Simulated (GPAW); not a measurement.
# Work function of 1T-ZrSe2 monolayer at several levels, part 2 of 2

Aim: the work function of both faces of 1T-ZrSe2 monolayer, and its spread over functionals and bases. Where a layer proves gapped, the work function hangs on where the smearing puts the Fermi level, and the band edges take its place.

GPAW 26.7.0; GPAW, PAW setups; layer in a repeated cell with vacuum, relaxation of atoms and in-plane cell (the session's first sound run).

So far, upper work function (eV): step 3 (the slab's potential, PBE, GPAW) 5.39; step 6 (RPBE) 5.30; step 7 (GPAW, PAW setups) 5.58; step 8 (revPBE) 5.30; step 9 (mode fd, grid spacing 0.18 Å, PBE, GPAW) 5.39.

### Step 10. Atomic orbitals: mode = "lcao"

Level of this step: GPAW, PAW setups; slab in vacuum (GPAW).

Atom-centred orbitals end a few angstrom from the surface, which tests how much the density's tail matters.

run.py reads:

```python
import json
import numpy as np
from ase import Atoms
from gpaw import GPAW

slab = Atoms(
    ['Se', 'Zr', 'Se'],
    positions=[
        [1.89804, 1.09584, 9.00000],
        [-0.00000, -0.00000, 10.58106],
        [-0.00000, 2.19166, 12.16214]],
    cell=[[3.79607, -0.0, 0.0], [-1.89804, 3.2875, 0.0], [0.0, 0.0, 21.1621]],
    pbc=[True, True, False])

slab.calc = GPAW(mode='lcao', basis='dzp', h=0.18, xc='PBE', kpts={'size': (9, 9, 1), 'gamma': True},
                 occupations={'name': 'fermi-dirac', 'width': 0.05}, nbands='120%',
                 convergence={'density': 1e-05}, maxiter=200,
                 poissonsolver={'dipolelayer': 'xy'},
                 symmetry={'tolerance': 1e-3}, txt='slab.txt')
result = {}
energy = slab.get_potential_energy()
fermi = slab.calc.get_fermi_level()
v = slab.calc.get_electrostatic_potential().mean((0, 1)) - fermi
n = slab.calc.get_pseudo_density().mean((0, 1))
L = slab.cell[2, 2]
z = np.arange(len(v)) * L / len(v)
low, high = slab.positions[:, 2].min(), slab.positions[:, 2].max()
below, above = np.interp([low - 6.8, high + 6.8], z, v)
slopes = [np.interp(x, z, np.gradient(v, z)) for x in (low - 6.8, high + 6.8)]
eps = np.array([[slab.calc.get_eigenvalues(k, s) for k in range(len(slab.calc.get_ibz_k_points()))]
                for s in range(slab.calc.get_number_of_spins())]) - fermi
top, bottom = eps[eps < 0].max(), eps[eps > 0].min()
dipole = slab.get_dipole_moment()[2]
print(f'energy {energy:.4f} eV, Fermi level {fermi:.4f} eV, dipole {dipole:.5f} e A')
print(f'potential 6.8 A off the faces, from the Fermi level: lower {below:.4f} eV, upper {above:.4f} eV')
print(f'slope of the potential there: lower {slopes[0]:.5f}, upper {slopes[1]:.5f} eV/A')
print(f'nearest levels on the mesh: {top:.4f} and {bottom:.4f} eV')
print('magnetic moment', round(slab.get_magnetic_moment(), 3))
result.update(energy=energy, fermi=fermi, dipole=dipole, below=below, above=above, slopes=slopes, edges=[top, bottom],
              z=z.tolist(), v=v.tolist(), n=n.tolist(), positions=slab.positions.tolist(),
              forces=slab.get_forces(apply_constraint=False).tolist(), moments=slab.get_magnetic_moments().tolist())
json.dump(result, open('result.json', 'w'))
```

Run with:

```bash
OMP_NUM_THREADS=1 OPENBLAS_NUM_THREADS=1 python run.py
```

The log of the run:

```text
energy -17.7679 eV, Fermi level -5.3541 eV, dipole 0.00036 e A
potential 6.8 A off the faces, from the Fermi level: lower 5.3568 eV, upper 5.3514 eV
slope of the potential there: lower -0.00000, upper -0.00000 eV/A
nearest levels on the mesh: -0.1748 and 0.2332 eV
magnetic moment 0.0
```

The job ended after 62 s (1 thread of Intel Xeon Platinum 8488C (Sapphire Rapids), shared host; peak memory 0.31 GiB).

Numbers from this step:

```yaml
levels_nearest_the_fermi_level_on_the_mesh: -0.1748, 0.2332 eV from the Fermi level
upper_work_function: 5.351 eV
lower_work_function: 5.357 eV
upper_ionisation_energy: 5.526 eV
```

The highest filled level lies 0.175 eV under the Fermi level, so the ionisation energy from the upper face is 5.351 + 0.175 = 5.526 eV, against 5.623 eV in the base run.

### Step 11. Cost and result by level

Times are for 1 thread of Intel Xeon Platinum 8488C (Sapphire Rapids), shared host. The series side by side:

```tsv
no.	run	upper ionisation energy (eV)	time	memory (GiB)
1	pw	5.623	17 s	0.2
2	LDA	5.836	16 s	0.19
3	vdW DF2	5.959	27 s	0.37
4	RPBE	5.552	17 s	0.2
5	optPBE vdW	5.836	27 s	0.37
6	revPBE	5.547	17 s	0.2
7	fd	5.622	76 s	0.49
8	lcao	5.526	62 s	0.31
```

### Step 12. Side by side

Results and costs are gathered.

This step: comparison of work functions, dipole and cost (GPAW 26.7.0).

Ladder, by row:

```tsv
step	code	work function, upper (eV)	work function, lower (eV)	dipole (e Å)	wall time (s)	peak memory (GiB)	threads
pw	GPAW	5.391	5.396	5.22e-4	16.93	0.2	1
LDA	GPAW	5.642	5.647	5.26e-4	15.92	0.19	1
vdW-DF2	GPAW	5.688	5.693	5.22e-4	26.81	0.37	1
RPBE	GPAW	5.3	5.305	5.21e-4	16.62	0.2	1
optPBE-vdW	GPAW	5.581	5.587	5.21e-4	26.56	0.37	1
revPBE	GPAW	5.3	5.305	5.21e-4	16.9	0.2	1
fd	GPAW	5.389	5.394	3.64e-4	76.15	0.49	1
lcao	GPAW	5.351	5.357	3.64e-4	61.98	0.31	1
```

### Step 13. A changed run

One more run, with changed settings.

This step: GPAW, PAW setups; slab in vacuum (GPAW 26.7.0).

run.py, as its differences from that of step 10:

```diff
@@ -3,3 +3,3 @@
 from ase import Atoms
-from gpaw import GPAW
+from gpaw import GPAW, PW
 
@@ -14,5 +14,5 @@
 
-slab.calc = GPAW(mode='lcao', basis='dzp', h=0.18, xc='PBE', kpts={'size': (9, 9, 1), 'gamma': True},
-                 occupations={'name': 'fermi-dirac', 'width': 0.05}, nbands='120%',
-                 convergence={'density': 1e-05}, maxiter=200,
+slab.calc = GPAW(mode=PW(400), xc='PBE', kpts={'size': (9, 9, 1), 'gamma': True},
+                 occupations={'name': 'fermi-dirac', 'width': 0.05}, nbands='80%',
+                 convergence={'density': 1e-05}, maxiter=75,
                  poissonsolver={'dipolelayer': 'xy'},
```

The log of the run:

```text
ValueError: Too few bands!  Electrons: 24.0, bands: 80%
```

Run time: 0.82 s. Hardware: 1 thread; peak memory 0.1 GiB.

The input was rejected at the start.

The program's message: “ValueError: Too few bands! Electrons: 24.0, bands: 80%”

The change that led to it: nbands = "80 % of the filled bands".

### Step 14. Outcome

- work function, upper and lower face (Fermi level placed in the gap by the smearing): 5.391 and 5.396 eV
- ionisation energy from the upper face (highest filled level on the mesh): 5.62 eV
- electron affinity from the upper face (lowest empty Kohn-Sham level on the mesh): 5.10 eV
- dipole along the normal: 5.2e-4 e Å, near the numerical noise

What this shows: With plane waves and PBE the ionisation energy from the upper face is 5.62 eV and the Kohn-Sham electron affinity 5.10 eV. The levels nearest the Fermi level on the mesh lie 0.522 eV apart, so the slab is gapped there: the smearing puts the Fermi level inside the gap, and from either face the ionisation energy is the work function plus 0.23 eV. Both are Kohn-Sham levels on the mesh, and semilocal gaps are too small, so the affinity tends to come out too large and the ionisation energy too small. Work functions of a gapped slab move with the place of the Fermi level in the gap; over the runs without a planted fault the highest filled level on the mesh lies 5.53 (lcao) to 5.96 eV (vdW-DF2) under the upper vacuum level. The small printed dipole stands for a step of -7.6 meV from the lower to the upper face, and the probes find -5.3 meV; values this small are near the numerical noise of both. The layer's cell and atoms come from the relaxation; spin-orbit coupling and temperature are left out.

[Logs are printed without paths, hosts, clocks, repeated set-up lines and the standing remarks that a program may print on its own settings, such as how far it seeks lower states.]

[Hosts, paths, dates, database ids (printed as entryN), source tags and the programs' standing remarks are cut or masked in the printed files.]
